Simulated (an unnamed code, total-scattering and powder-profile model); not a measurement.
# What does this PDF say?

The sample is crystalline Mg3ZnBr2N2. G(r) = 4πr[ρ(r) − ρ₀] is calculated in real space: each pair gives a Gaussian of variance (Ui + Uj)(1 − δ₂/r² + Qbroad²r²) and weight bi bj/⟨b⟩², damped by exp(−(Qdamp r)²/2) and cut at Qmax. Settings: neutron weights, Uiso Br 0.0081, Zn 0.0093, Mg 0.0125, N 0.0144 Å², Qmax 30 Å⁻¹, Qdamp 0.01 Å⁻¹, Qbroad 0.02 Å⁻¹, δ₂ 1 Å², r up to 20.0 Å.

```text
 1.00  -0.59   1.20  -0.70   1.40  -0.82   1.60  -0.94
 1.80  -0.78   2.00   1.17   2.20   2.62   2.40   0.16
 2.60  -0.01   2.80   0.12   3.00  -0.31   3.20   0.73
 3.40   1.94   3.60   0.84   3.80  -0.31   4.00  -0.08
 4.20  -0.10   4.40  -0.89   4.60  -1.32   4.80  -0.43
 5.00   0.66   5.20   0.89   5.40   0.95   5.60   0.42
 5.80  -0.59   6.00  -1.34   6.20  -1.28   6.40  -0.80
 6.60  -0.39   6.80   0.21   7.00   0.58   7.20  -0.23
 7.40  -1.50   7.60  -1.25   7.80  -0.17   8.00  -0.16
 8.20  -0.71   8.40  -0.02   8.60   0.82   8.80   0.07
 9.00  -0.46   9.20  -0.72   9.40  -1.31   9.60  -0.08
 9.80   1.62  10.00   0.92  10.20   1.55  10.40   0.15
10.60  -0.42  10.80   0.30  11.00  -0.21  11.20   0.16
11.40   1.65  11.60   1.08  11.80  -0.79  12.00   0.15
12.20   1.92  12.40   0.52  12.60  -0.39  12.80  -0.58
13.00   0.38  13.20   1.12  13.40  -0.25  13.60  -0.21
13.80   0.07  14.00  -0.52  14.20  -0.50  14.40  -0.50
14.60  -0.70  14.80   0.02  15.00   1.09  15.20   0.83
15.40  -0.24  15.60  -0.73  15.80  -1.59  16.00  -1.86
16.20  -0.92  16.40   0.34  16.60  -0.39  16.80  -0.17
17.00   0.17  17.20  -0.72  17.40   0.43  17.60   0.81
17.80  -0.13  18.00  -0.85  18.20  -0.90  18.40  -0.45
18.60  -0.35  18.80  -0.85  19.00  -0.75  19.20   0.96
19.40   1.79  19.60   2.28  19.80   1.36  20.00   0.47
```
(pairs of r in Å and G in Å⁻²)

**Question.** Assign the peaks at low r and give the coordination.

| maximum (Å) | G (Å⁻²) | heaviest pairs near it |
| --- | --- | --- |
| 2.16 | 2.8 | Mg–N 2.065 to 2.218 Å, 3 per Mg on average; Zn–N 2.028 to 2.190 Å, 3 per Zn on average |
| 2.72 | 0.2 | Br–Mg 2.745 to 2.761 Å, 2 per Br on average; Zn–Mg 2.646 to 2.740 Å, 3 per Zn on average; Mg–Mg 2.775 Å, 0.7 per Mg on average |
| 3.40 | 1.9 | N–N 3.298 to 3.385 Å, 4 per N on average; Br–Br 3.385 Å, 2 per Br on average; Mg–Mg 3.385 to 3.454 Å, 3.3 per Mg on average |

Weights bi bj/⟨b⟩² an atom pair: Br–Br 1.01, Br–Zn 0.84, Br–Mg 0.80, Br–N 1.39, Zn–Zn 0.71, Zn–Mg 0.67, Zn–N 1.16, Mg–Mg 0.63, Mg–N 1.10, N–N 1.91.

Further pairs under 3.3 Å, not among the heaviest above: Br–Zn 2.507 Å, 0.5 per Br; Br–Mg 2.576 Å, 0.5 per Br; Mg–Mg 2.903 Å, 1.3 per Mg; Zn–Mg 3.056 Å, 2 per Zn; Mg–Mg 3.057 Å, 1.3 per Mg; N–N 3.248 Å, 2 per N.

Some elements scatter nearly alike (Br and Zn; Zn and Mg), so their split among the neighbours comes from the model, not from G(r).

Below the shortest distance G follows −4πρ₀r with ρ₀ = 0.0468 Å⁻³, a slope of -0.588 Å⁻³. The cut at Qmax adds ripples of period 2π/Qmax = 0.21 Å.

The structure:

Space group Pm (no. 6), a = 5.5315 Å, b = 3.3855 Å, c = 9.1882 Å, β = 96.30°.

| site | atom | x | y | z |
| --- | --- | --- | --- | --- |
| 1b | Br | 0.5380 | 1/2 | 0.1779 |
| 1a | Br | 0.9565 | 0 | 0.8314 |
| 1b | Zn | 0.3364 | 1/2 | 0.4094 |
| 1a | Mg | 0.1723 | 0 | 0.5968 |
| 1b | Mg | 0.7197 | 1/2 | 0.6253 |
| 1a | Mg | 0.7871 | 0 | 0.3762 |
| 1b | N | 0.0011 | 1/2 | 0.4793 |
| 1a | N | 0.5153 | 0 | 0.5279 |

A made-up structure: cell and coordinates come from a PBE relaxation of a made-up starting structure.

The run (unnamed code, cell relaxation, PBE, Mg3ZnBr2N2, 8 atoms, k-mesh 5×8×4, cutoff 420 eV) took 1.8 min on 4 threads of AMD EPYC 9B45 (Zen 5), shared host.

[Logs are printed without paths, hosts, clocks, repeated set-up lines and the standing remarks that a program may print on its own settings, such as how far it seeks lower states.]

[A formula made up here can match a known compound.]
